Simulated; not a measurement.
## Pb2C (model cell, started as antifluorite): phonon inputs changed

Aim: a phonon run on Pb2C (model cell, started as antifluorite) at the usual settings, then tests of other inputs against it.

Calculated with an electronic-structure code; DFT PBEsol, scalar-relativistic, plane waves, PAW.

Report form: the programs' logs are mostly left out.

The structure was built from a prototype and need not be the compound's stable phase.

## (1) Set-up

It takes space group Fm-3m (No. 225, cubic). Conventional cell: a = 6.489 Å, b = 6.489 Å, c = 6.489 Å, α = 90.00°, β = 90.00°, γ = 90.00°. C has 8 Pb at 2.81 Å nearest. Nearest to Pb lie 4 C at 2.81 Å. Farther neighbours are not listed.

## (2) Zone-centre response

The cell comes from relaxations at this level that are not shown. The zone centre comes first: it holds the modes that light can see, as far as symmetry allows. No field response is asked, since the mesh shows no gap.

Contents of input.yaml:

```yaml
crystal:
  lattice:
    - [0.0, 3.2445700064, 3.2445700064]
    - [3.2445700064, 0.0, 3.2445700064]
    - [3.2445700064, 3.2445700064, 0.0]
  atoms:
    - { symbol: C, position: [0.0, 0.0, 0.0] }
    - { symbol: Pb, position: [0.25, 0.25, 0.25] }
    - { symbol: Pb, position: [0.75, 0.75, 0.75] }
kpoints:
  mp_grid: { grid: [12, 12, 12] }
hamiltonian:
  xc: pbesol
scf:
  occupations: { method: methfessel_paxton, width: 0.2 }
output:
  eigenvalues: true
phonons:
  method: dfpt
```

On the command line:

```bash
dft run input.yaml --threads 4 --pin off --max-ram 7168MiB --backend cpu --events-out ev --progress --plain --runs-dir out
```

Wall time 17 s (4 threads of Arm Neoverse V2, shared host); peak memory 0.98 GiB; 64 s of CPU time.

Numbers from this step:

* volume per atom: 22.77 Å³
* gap on the k-mesh: 0 eV
* sum-rule residual before enforcement: 6.04e-6 eV/Å²
* point group: m-3m
* highest optical mode at the zone centre (no LO-TO term): 121.0 cm⁻¹
* lowest optical zone-centre mode: 100.3 cm⁻¹

Patterns of degenerate modes are one choice out of their space. Modes at Γ, with each element's share of the kinetic energy:

```csv
mode,frequency (cm⁻¹),symmetry,C %,Pb %
1,0.0,acoustic,3,97
2,0.0,acoustic,3,97
3,0.0,acoustic,3,97
4,100.3,T2g,0,100
5,100.3,T2g,0,100
6,100.3,T2g,0,100
7,121.0,T1u,97,3
8,121.0,T1u,97,3
9,121.0,T1u,97,3
```

Displacements in mode 6 (100.3 cm⁻¹), the largest set to 1:
```
C1   0.00  0.00  0.00
Pb2  0.15 -0.09 -1.00
Pb3 -0.15  0.09  1.00
```

Displacements in mode 9 (121.0 cm⁻¹), the largest set to 1:
```
C1   0.00  0.00  1.00
Pb2  0.00  0.00 -0.03
Pb3  0.00  0.00 -0.03
```

Before it was imposed, the acoustic sum rule was missed by 6.0e-6 eV/Å². Small misses are needed for a sound result but don't prove that mesh and cutoff are converged. The lowest optical mode is real, 100 cm⁻¹.

## (3) Phonons on a q mesh

Stability and thermal properties need the whole zone. Linear response on a 4×4×4 q mesh gives force constants as far as a supercell of that size would.

input.yaml: that of step 2 with these lines changed.

```diff
@@ -19 +19,8 @@
   method: dfpt
+  qmesh: [4, 4, 4]
+  temperatures: { t_max: 1000, t_step: 50 }
+  qpath:
+    path:
+      - [[0.0, 0.0, 0.0], [0.5, 0.0, 0.5], [0.625, 0.25, 0.625]]
+      - [[0.375, 0.375, 0.75], [0.0, 0.0, 0.0], [0.5, 0.5, 0.5], [0.5, 0.25, 0.75], [0.5, 0.0, 0.5]]
+    npoints: 10
```

Run time: 9.4 min. Hardware: 4 threads; peak memory 4.6 GiB; 37 min of CPU time.

Numbers from this step:

```
sum-rule residual before enforcement                    : 4.33e-6 eV/Å²
lowest frequency on the path                            : -82.11 cm⁻¹
highest frequency on the path or at a solved wavevector : 233.5 cm⁻¹
lowest mode on the q mesh (acoustic modes at Γ apart)   : -82.11 cm⁻¹
```

Frequencies (cm⁻¹) solved at each irreducible wavevector; negative means imaginary. Frequencies by wavevector, by row:

```csv
q in reciprocal lattice units,star,mode 1,mode 2,mode 3,mode 4,mode 5,mode 6,mode 7,mode 8,mode 9
0 0 0,1,0,0,0,100.3,100.3,100.3,121,121,121
0 0 0.25,8,33.6,33.6,49.6,91.1,91.1,92.1,134.6,134.6,224.8
0 0 -0.5,4,64.4,64.4,70.7,70.7,70.9,84.2,128.7,128.7,169.9
0 0.25 0.25,6,-20.9,-20.9,67.5,79.2,99.5,99.5,129.2,129.2,225.1
0 0.25 -0.5,24,29.6,30.7,35.1,87.3,90.9,97.5,103,121.3,204.4
0 0.25 -0.25,12,-18.1,63.4,67.5,68,78.3,102.8,138.9,170.3,178.9
0 -0.5 -0.5,3,-24.4,5.7,5.7,59.3,59.3,100,100,110.4,230.8
0.25 -0.5 -0.25,6,-82.1,-23.3,-8.8,69.1,69.1,107.8,112.2,177.3,177.3
```

Symmetry leaves 8 wavevectors to solve. The lowest mode among them, the acoustic zeros apart, lies at q = (0.25, -0.5, -0.25) and is imaginary, 82.1i cm⁻¹, so the energy falls along it.

## (4) Test: a typed displacement of 0.3 Å

The change under test: a typed displacement of 0.3 Å. A short step drowns in force noise and a long one picks up anharmonic terms. Against the base run the input also has finite displacements, to which this key belongs, in place of linear response, in the unit cell and a cap on SCF iterations.

input.yaml, the sections that differ from step 3:

```yaml
scf:
  occupations: { method: methfessel_paxton, width: 0.2 }
  max_iter: 50
phonons:
  method: fd
  supercell: [1, 1, 1]
  amplitude: 0.3
# crystal, kpoints, hamiltonian, output: as in step 3
```

The job ended after 48 s (4 threads; peak memory 0.7 GiB; 3.1 min of CPU time).

This step gave:

```
sum-rule residual before enforcement                    : 2.91e-4 eV/Å²
highest optical mode at the zone centre (no LO-TO term) : 120.9 cm⁻¹
lowest optical zone-centre mode                         : 100.4 cm⁻¹
```

Patterns of degenerate modes are one choice out of their space. Modes at Γ, with each element's share of the kinetic energy:

```csv
mode,frequency (cm⁻¹),symmetry,C %,Pb %
1,0.0,acoustic,3,97
2,0.0,acoustic,3,97
3,0.0,acoustic,3,97
4,100.4,T2g,0,100
5,100.4,T2g,0,100
6,100.4,T2g,0,100
7,120.9,T1u,97,3
8,120.9,T1u,97,3
9,120.9,T1u,97,3
```

With finite displacements and a typed displacement of 0.3 Å in place of linear response, the modes at Γ move by less than 0.1 cm⁻¹. The program judged the typed step too long and went on with 0.01875 Å, as its log says.

## (5) Test: Gaussian smearing 0.01 eV

The change under test: Gaussian smearing 0.01 eV. Smearing changes how the states near the Fermi level or the gap screen a displacement. Against the base run the input also has a 2×2×2 q mesh.

input.yaml, the sections that differ from step 4:

```yaml
scf:
  occupations: { method: gaussian, width: 0.01 }
phonons:
  method: dfpt
  qmesh: [2, 2, 2]
  temperatures: { t_max: 1000, t_step: 50 }
  qpath:
    path:
      - [[0.0, 0.0, 0.0], [0.5, 0.0, 0.5], [0.625, 0.25, 0.625]]
      - [[0.375, 0.375, 0.75], [0.0, 0.0, 0.0], [0.5, 0.5, 0.5], [0.5, 0.25, 0.75], [0.5, 0.0, 0.5]]
    npoints: 10
# crystal, kpoints, hamiltonian, output: as in step 4
```

Run time: 74 s. Hardware: 4 threads; peak memory 1.7 GiB; 4.8 min of CPU time.

Numbers from this step:

- sum-rule residual before enforcement: 1.05e-4 eV/Å²
- lowest frequency on the path: -24.41 cm⁻¹
- highest frequency on the path or at a solved wavevector: 230.8 cm⁻¹
- highest optical mode at the zone centre (no LO-TO term): 119.7 cm⁻¹
- lowest optical zone-centre mode: 101.1 cm⁻¹
- lowest mode on the q mesh (acoustic modes at Γ apart): -24.41 cm⁻¹

Frequencies (cm⁻¹) solved at each irreducible wavevector; negative means imaginary. Frequencies by wavevector, by row:

```csv
q in reciprocal lattice units,star,mode 1,mode 2,mode 3,mode 4,mode 5,mode 6,mode 7,mode 8,mode 9
0 0 0,1,0,0,0,101.1,101.1,101.1,119.7,119.7,119.7
0 0 -0.5,4,64.4,64.4,70.5,70.5,70.8,84.1,130.2,130.2,173.8
0 -0.5 -0.5,3,-24.4,4.3,4.3,59.1,59.1,100,100,110.4,230.8
```

Patterns of degenerate modes are one choice out of their space. The modes at Γ (shares of kinetic energy by element, %):

```csv
mode,frequency (cm⁻¹),symmetry,C %,Pb %
1,0.0,acoustic,3,97
2,0.0,acoustic,3,97
3,0.0,acoustic,3,97
4,101.1,T2g,0,100
5,101.1,T2g,0,100
6,101.1,T2g,0,100
7,119.7,T1u,97,3
8,119.7,T1u,97,3
9,119.7,T1u,97,3
```

With Gaussian smearing 0.01 eV the modes at Γ move by up to 1.2 cm⁻¹.

## (6) Test: symmetry off

The change under test: symmetry off. The result should not change, only the cost. Against the base run the input also has no q mesh.

Contents of input.yaml:

```yaml
crystal:
  lattice:
    - [0.0, 3.2445700064, 3.2445700064]
    - [3.2445700064, 0.0, 3.2445700064]
    - [3.2445700064, 3.2445700064, 0.0]
  atoms:
    - { symbol: C, position: [0.0, 0.0, 0.0] }
    - { symbol: Pb, position: [0.25, 0.25, 0.25] }
    - { symbol: Pb, position: [0.75, 0.75, 0.75] }
  symmetry: { detect: false }
kpoints:
  mp_grid: { grid: [12, 12, 12] }
hamiltonian:
  xc: pbesol
scf:
  occupations: { method: methfessel_paxton, width: 0.2 }
output:
  eigenvalues: true
phonons:
  method: dfpt
```

The job ended after 4 min (4 threads; peak memory 3.6 GiB).

The run was cut off at the time limit after its SCF cycle had converged; no result of it is taken.

The program's message: “Warning: RAYON_”

## (7) Results

| Property | Result |
| --- | --- |
| highest optical mode at the zone centre (no LO-TO term), base | 121 cm⁻¹ |
| lowest optical zone-centre mode, base | 100 cm⁻¹ |
| highest optical mode at the zone centre (no LO-TO term), a typed displacement of 0.3 Å | 121 cm⁻¹ |
| lowest optical zone-centre mode, a typed displacement of 0.3 Å | 100 cm⁻¹ |
| highest optical mode at the zone centre (no LO-TO term), Gaussian smearing 0.01 eV | 120 cm⁻¹ |
| lowest optical zone-centre mode, Gaussian smearing 0.01 eV | 101 cm⁻¹ |

**Reading.** Of the tests that ran, the largest move (1.2 cm⁻¹) comes with Gaussian smearing 0.01 eV. With finite displacements and a typed displacement of 0.3 Å in place of linear response, the modes at Γ move by less than 0.1 cm⁻¹. The program judged the typed step too long and went on with 0.01875 Å, as its log says. With Gaussian smearing 0.01 eV the modes at Γ move by up to 1.2 cm⁻¹. With symmetry off the run was stopped at its time limit after 240 s, which says nothing on the setting. The base run itself has imaginary modes: it ran to its end, but the structure is not a minimum. With no gap, or one that is small against the smearing, the frequencies hang on the k mesh and the smearing, most of all near Kohn anomalies. Spin-orbit coupling is left out, which can matter for the heavy elements here. A phonon run warned that its eigensolver left some bands unconverged in a pass. The starting cell was built on a prototype and not taken from a measurement, so the phase need not exist. These are harmonic frequencies at zero temperature: anharmonic shifts, linewidths and thermal expansion are left out.

[Logs are printed without paths, hosts, clocks, repeated set-up lines and the standing remarks that a program may print on its own settings, such as how far it seeks lower states.]

[Hosts, paths, dates, database ids (printed as entryN), source tags and the programs' standing remarks are cut or masked in the printed files.]
